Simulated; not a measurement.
# Simulated STM of V(110)-(rectangular two-atom cell)-P, hollow site, part 2 of 2

Aim: Tersoff-Hamann images and vacuum spectra of V(110)-(rectangular two-atom cell)-P, hollow site.

Plane-wave DFT, LDA, built-in PAW (the session's first sound run).

So far, work function, upper face (eV): step 2 (relaxing the slab) 5.56.

## (3) Images and spectra (continued)

Band density in the ca plane at fractional y = 0.000, with atoms of V and P within 0.2 Å of it.

Ten steps, logarithmic in the rise over the least value, from '0' (0.0 Å⁻³) to '9' (1.8 Å⁻³), each cell a mean:
```
35898543222346874332222213431000000000000000
33565332222224642222222223321000000000000000
23343222333333332223322222210000000000000000
23332222454333332334553211100000000000000000
23322234786433333346886321000000000000000000
23322235897433333457996421000000000000000000
23332223675333333345774211000000000000000000
23332222343333332233432211110000000000000000
23444222233333432222222222211000000000000000
34676433222335763332222223431000000000000000
36998643222357985432112203432000000000000000
```
Columns run along c (16.0 Å, from fractional 0.29 to 0.91 of the cell), rows up along a (4.3 Å). Atoms in or near the plane, at fractional coordinates: V at (0.33, 0.00), V at (0.42, 0.50), V at (0.49, 0.00), V at (0.58, 0.50), P at (0.63, 0.00).

Band density in the ca plane at fractional y = 0.000, with atoms of V and P within 0.2 Å of it.

Values in Å⁻³, 6 rows by 16 columns, each cell a mean:
```
0.3 0.9 0.1 0.1 0.2 0.8 0.1 0.1 0.1 0.2 0.0 0.0 0.0 0.0 0.0 0.0
0.1 0.1 0.1 0.2 0.1 0.1 0.1 0.1 0.1 0.1 0.0 0.0 0.0 0.0 0.0 0.0
0.1 0.1 0.2 1.2 0.2 0.1 0.2 1.3 0.2 0.0 0.0 0.0 0.0 0.0 0.0 0.0
0.1 0.1 0.2 0.8 0.2 0.1 0.2 0.8 0.2 0.0 0.0 0.0 0.0 0.0 0.0 0.0
0.1 0.2 0.1 0.1 0.1 0.2 0.1 0.1 0.1 0.1 0.0 0.0 0.0 0.0 0.0 0.0
0.4 1.3 0.2 0.1 0.3 1.2 0.1 0.1 0.1 0.2 0.0 0.0 0.0 0.0 0.0 0.0
```
Columns run along c (16.0 Å, from fractional 0.29 to 0.91 of the cell), rows up along a (4.3 Å). Atoms in or near the plane, at fractional coordinates: V at (0.33, 0.00), V at (0.42, 0.50), V at (0.49, 0.00), V at (0.58, 0.50), P at (0.63, 0.00).

By hand: a state at energy E under a flat barrier decays with κ = 0.512 √(barrier in eV) Å⁻¹. For the window at +0.3 V the mean barrier is 5.57 − (+0.15) = 5.42 eV, so κ = 1.19 Å⁻¹ for states at the zone centre; the fit gives 1.25 Å⁻¹. It is larger, as for states with momentum along the surface, which decay faster.

Over the biases and setpoints the corrugation runs from 0.20 to 0.85 Å.

## (4) The same run with other settings

A run with a changed input: it repeats the earlier run that gave the images with kpoints.mp_grid.grid from [14, 20, 1] to [4, 5, 1]; its output block differs too.

Input file input.yaml:

```yaml
crystal:
  lattice:
    - [4.2709249584, 0.0, 0.0]
    - [0.0, 3.02, 0.0]
    - [0.0, 0.0, 25.6248922313]
  atoms:
    - { symbol: V, position: [0.0, 0.0, 0.3317087121] }
    - { symbol: V, position: [0.5, 0.5, 0.3317087121] }
    - { symbol: V, position: [0.0, 0.5, 0.4150441837] }
    - { symbol: V, position: [0.5, 0.0, 0.4150441837] }
    - { symbol: V, position: [-0.0001413132, 0.0, 0.4895273476] }
    - { symbol: V, position: [0.499809014, 0.5, 0.4926170431] }
    - { symbol: V, position: [-0.000221277, 0.5, 0.5622760497] }
    - { symbol: V, position: [0.4997762795, 0.0, 0.5762107076] }
    - { symbol: P, position: [0.9997217003, 0.0, 0.6288524658] }
kpoints:
  mp_grid: { grid: [4, 5, 1] }
hamiltonian:
  xc: lda
scf:
  occupations: { method: fermi_dirac, width: 0.05 }
  convergence: { dr2_threshold: 1.0e-09 }
  n_extra_bands: 20
efield:
  axis: 3
  dipole_correction: true
  ramp_position: 0.97
  ramp_width: 0.06
output:
  band_densities: [{ e_range: [-1.0, 0] }, { e_range: [0, 1.0] }]
  write_potential: true
  write_density: true
  volumetric_format: npy
```

On the command line:

```console
dft run input.yaml --threads 2 --pin off --max-ram 3072MiB --backend cpu --events-out ev --progress --plain --runs-dir out
```

Elapsed: 14 s, on 2 threads of Intel Xeon Platinum 8488C (Sapphire Rapids), shared host; peak memory 0.73 GiB; 26 s of CPU time.

| quantity | this run | earlier run | difference |
| --- | --- | --- | --- |
| work function, upper face (eV) | 5.565 | 5.573 | -0.0081 |
| work function, lower face (eV) | 5.060 | 5.105 | -0.046 |
| dipole along the normal (e·Å) | -0.03603 | -0.03334 | -0.0027 |
| decay constant at -1 V (Å⁻¹) | 1.292 | 1.309 | -0.017 |
| corrugation at -1 V, setpoint from 3 Å (Å) | 0.6790 | 0.7407 | -0.062 |
| decay constant at +1 V (Å⁻¹) | 1.230 | 1.210 | 0.020 |
| corrugation at +1 V, setpoint from 3 Å (Å) | 0.7572 | 0.7294 | 0.028 |

What moves beyond 0.01 in its unit (for the dipole 0.5 % and 5e-5 e·Å, for corrugations under 0.1 Å a tenth of their size): dipole along the normal (-0.00269 e·Å), corrugation at -1 V, setpoint from 3 Å (-0.0617 Å), work function, lower face (-0.0458 eV), corrugation at +1 V, setpoint from 3 Å (+0.0278 Å) and decay constant at +1 V (+0.0201 Å⁻¹), among others.

The change shows in the results, which are not taken further.

## (5) A changed input: scf.convergence.dr2_threshold = 1e-08

Another changed input: it repeats the earlier run that gave the images with scf.convergence.dr2_threshold from 1e-09 to 1e-08; its output block differs too.

input.yaml: that of step 4 with these lines changed.

```diff
@@ -16,3 +16,3 @@
 kpoints:
-  mp_grid: { grid: [4, 5, 1] }
+  mp_grid: { grid: [14, 20, 1] }
 hamiltonian:
@@ -21,3 +21,3 @@
   occupations: { method: fermi_dirac, width: 0.05 }
-  convergence: { dr2_threshold: 1.0e-09 }
+  convergence: { dr2_threshold: 1.0e-08 }
   n_extra_bands: 20
```

The job ended after 1.9 min (2 threads; peak memory 2.3 GiB).

This step gave:

- work function, lower face: 5.106 eV
- dipole along the normal: -0.03329 e·Å
- step between the vacuum levels: 0.4671 eV

Tip height over the top atom over a1 and a2. Constant current at the density 1.207e-04 e/Å^3, sample bias -1 V.

Ten even steps from '0' (2.51 Å) to '9' (3.25 Å):
```
999998877654432223445677889999
999998877654332223345677889999
999998876654332223345667889999
999988776554322222345567788999
999888776544322222344567788899
988887766543221112234566778888
888877665443211111234456777888
888777665432211011223456677788
887776655432110001123455667778
777776654332100000123345667777
777766554322100000122345566777
777766554322100000122345566777
777766554322100000122345566777
777776654332100000123345667777
887776655432110001123455667778
888777665432211011223456677788
888877665443211111234456777888
988887766543221112234566778888
999888776544322222344567788899
999988776554322222345567788999
999998876654332223345667889999
999998877654332223345677889999
999998877654432223445677889999
999998877654433233445677889999
```
Columns: a1 from 0 to 0.967; rows upwards: a2 from 0 to 0.958.

Tip height over the top atom over a1 and a2. Constant current at the density 1.423e-04 e/Å^3, sample bias +1 V.

Ten even steps from '_' (2.51 Å) to '@' (3.24 Å):
```
@@@@@@@@@@%%%%##****++==--::::::::::--==++****##%%%%@@@@@@@@
@@@@@@@@@@%%%%##**++++==--::::::::::--==++++**##%%%%@@@@@@@@
@@@@@@@@@@%%%%##**++====--::::..::::--==++++**##%%%%@@@@@@@@
@@@@@@@@%%%%####**++==----::......::----==++**####%%%%@@@@@@
@@@@@@@@%%%%####**++==--::::......::::--==++**####%%%%@@@@@@
@@@@@@%%%%%%##****++==--::..........::--==++****##%%%%%%@@@@
@@@@%%%%%%####**++====--::....__....::--====++**####%%%%%%@@
%%%%%%%%%%##****++==--::::..______..::::--==++****##%%%%%%%%
%%%%%%%%####****++==--::....______....::--==++****####%%%%%%
%%%%%%%%####**++++==--::..__________..::--==++++**####%%%%%%
%%%%%%######**++++==--::..__________..::--==++++**######%%%%
%%%%%%######**++====--::..__________..::--====++**######%%%%
%%%%%%######**++++==--::..__________..::--==++++**######%%%%
%%%%%%%%####**++++==--::..__________..::--==++++**####%%%%%%
%%%%%%%%####****++==--::....______....::--==++****####%%%%%%
%%%%%%%%%%##****++==--::::..______..::::--==++****##%%%%%%%%
@@@@%%%%%%####**++====--::....__....::--====++**####%%%%%%@@
@@@@@@%%%%%%##****++==--::..........::--==++****##%%%%%%@@@@
@@@@@@@@%%%%####**++==--::::......::::--==++**####%%%%@@@@@@
@@@@@@@@%%%%####**++==----::......::----==++**####%%%%@@@@@@
@@@@@@@@@@%%%%##**++====--::::..::::--==++++**##%%%%@@@@@@@@
@@@@@@@@@@%%%%##**++++==--::::::::::--==++++**##%%%%@@@@@@@@
@@@@@@@@@@%%%%##****++==--::::::::::--==++****##%%%%@@@@@@@@
@@@@@@@@@@%%%%##****++==--::::::::::--==++****##%%%%@@@@@@@@
```
Columns: a1 from 0 to 0.967; rows upwards: a2 from 0 to 0.958.

| quantity | this run | earlier run | difference |
| --- | --- | --- | --- |
| work function, upper face (eV) | 5.573 | 5.573 | -2.9e-4 |
| work function, lower face (eV) | 5.106 | 5.105 | 3.2e-4 |
| dipole along the normal (e·Å) | -0.03329 | -0.03334 | 4.4e-5 |
| decay constant at -1 V (Å⁻¹) | 1.309 | 1.309 | 5.2e-6 |
| corrugation at -1 V, setpoint from 3 Å (Å) | 0.7407 | 0.7407 | 9.5e-7 |
| decay constant at +1 V (Å⁻¹) | 1.210 | 1.210 | 2.6e-6 |
| corrugation at +1 V, setpoint from 3 Å (Å) | 0.7294 | 0.7294 | 3.4e-6 |

Nothing in the table moves by 0.01 in its unit (for the dipole 0.5 % and 5e-5 e·Å). The run took 10 SCF cycles against 11.

## (6) What came out

- work function: 5.57 eV
- filled states, sample bias -0.3 V, setpoint the mean density at 3 Å: corrugation 0.66 Å, highest over P
- filled states, sample bias -0.3 V, setpoint the mean density at 5 Å: corrugation 0.20 Å, highest over P
- filled states, sample bias -1 V, setpoint the mean density at 3 Å: corrugation 0.74 Å, highest over P
- filled states, sample bias -1 V, setpoint the mean density at 5 Å: corrugation 0.24 Å, highest over P
- filled states, sample bias -2 V, setpoint the mean density at 3 Å: corrugation 0.85 Å, highest over P
- filled states, sample bias -2 V, setpoint the mean density at 5 Å: corrugation 0.28 Å, highest over P
- empty states, sample bias +0.3 V, setpoint the mean density at 3 Å: corrugation 0.65 Å, highest over P
- empty states, sample bias +0.3 V, setpoint the mean density at 5 Å: corrugation 0.23 Å, highest over P
- empty states, sample bias +1 V, setpoint the mean density at 3 Å: corrugation 0.73 Å, highest over P
- empty states, sample bias +1 V, setpoint the mean density at 5 Å: corrugation 0.23 Å, highest over P
- empty states, sample bias +2 V, setpoint the mean density at 3 Å: corrugation 0.74 Å, highest over P
- empty states, sample bias +2 V, setpoint the mean density at 5 Å: corrugation 0.23 Å, highest over P

The bright spots lie over P in the filled states and over P in the empty states, with corrugations from 0.20 to 0.85 Å. Between 3 and 5 Å the density falls as exp(−2κz) with κ from 1.17 to 1.36 Å⁻¹, so the current drops by a factor of 10 to 15 per ångström. The Tersoff-Hamann model takes an s-wave tip and leaves out forces between tip and sample. The in-plane cell was held at the value typed in, not relaxed. The main runs have no spin polarisation; a magnetic state could lie lower and would change these results.

[Logs are printed without paths, hosts, clocks, repeated set-up lines and the standing remarks that a program may print on its own settings, such as how far it seeks lower states.]

[Hosts, paths, dates, database ids (printed as entryN), source tags and the programs' standing remarks are cut or masked in the printed files.]
